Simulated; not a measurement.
# In2S (model cell, started as antifluorite), mode at q = (0, -0.5, -0.5) of 131.3i cm⁻¹, pattern of space group no. 59: energy from the parent against largest atomic shift, fitted and tested on a withheld row

System: In2S (model cell, started as antifluorite), mode at q = (0, -0.5, -0.5) of 131.3i cm⁻¹, pattern of space group no. 59, 2 S and 4 In in the cell. Cell as run: a = 4.934, b = 4.934, c = 6.978 Å, angles 90.0, 90.0, 90.0°, 6 atoms. From the study “In2S (model cell, started as antifluorite): a soft mode frozen in”.

Method: DFT PBEsol, scalar-relativistic, plane waves, PAW. Settings shared by all rows: cutoff 420 eV, Methfessel-Paxton occupations, smearing width 0.15 eV. Each path keeps the symmetry of its pattern, so a lower phase may lie along a pattern not tried. A phonon run warned that its eigensolver left some bands unconverged in a pass. The starting cell was built on a prototype and not taken from a measurement, so the phase need not exist.

Results; the value marked ? is withheld:

```
largest atomic shift (Å)  energy from the parent (meV/atom)
                       0                               0.00
                    0.04                                  ?
                    0.08                              -2.32
                    0.14                              -6.67
                    0.22                             -15.51
                    0.32                             -31.93
                    0.45                             -51.85
                     0.6                             -60.84
```

Q: Fit the rows given and predict the energy from the parent at largest atomic shift = 0.04 Å.

**Law.** Measured from the parent, where it is zero, the energy is expanded in even powers of the amplitude, as for a mode whose two signs are alike. In symbols, E = c2 u² + c4 u⁴ + c6 u⁶, with energy from the parent in meV/atom.

**Fit.** Least squares on 6 rows gives c2 = -353.258, c4 = 430.598 and c6 = 225.987.

```
largest atomic shift (Å)  computed      fit  computed − fit
                    0.08     -2.32   -2.243          -0.077
                    0.14     -6.67   -6.757           0.087
                    0.22    -15.51  -16.063           0.553
                    0.32    -31.93  -31.416          -0.514
                    0.45    -51.85  -52.001           0.151
                     0.6    -60.84  -60.824          -0.016
```

The quadratic term is negative, so the parent is unstable along this mode; the fit's minimum lies at u = 0.571 Å, 61.6 meV/atom down.

**Prediction.** At largest atomic shift = 0.04 Å the law predicts -0.564 meV/atom. The computed value is -0.60 meV/atom, 0.036 below the prediction. The row lies between zero, where the law vanishes, and the first fitted row, so this is an interpolation. The miss is smaller than the rms residual of the fit, 0.318.

Measured cost of this study's runs, whether or not they are used above (PBEsol, In2S, cutoff 420 eV), all on 4 threads of Intel Xeon 6975P-C (Granite Rapids), shared host:

| run | atoms | k-mesh | q-mesh | runs | wall time |
| --- | --- | --- | --- | --- | --- |
| SCF | 3 | 4×4×4 | – | 1 | 0.44 s |
| cell relaxation | 3 | 10×10×10 | – | 2 | 2.6 to 2.7 s each |
| DFPT phonons | 3 | 10×10×10 | – | 1 | 10 s |
| DFPT phonons | 3 | 10×10×10 | 2×2×2 | 1 | 48 s |
| SCF | 6 | 6×6×6 | – | 9 | 4 to 31 s each |

[Logs are printed without paths, hosts, clocks, repeated set-up lines and the standing remarks that a program may print on its own settings, such as how far it seeks lower states.]

[Hosts, paths, dates, database ids (printed as entryN), source tags and the programs' standing remarks are cut or masked in the printed files.]
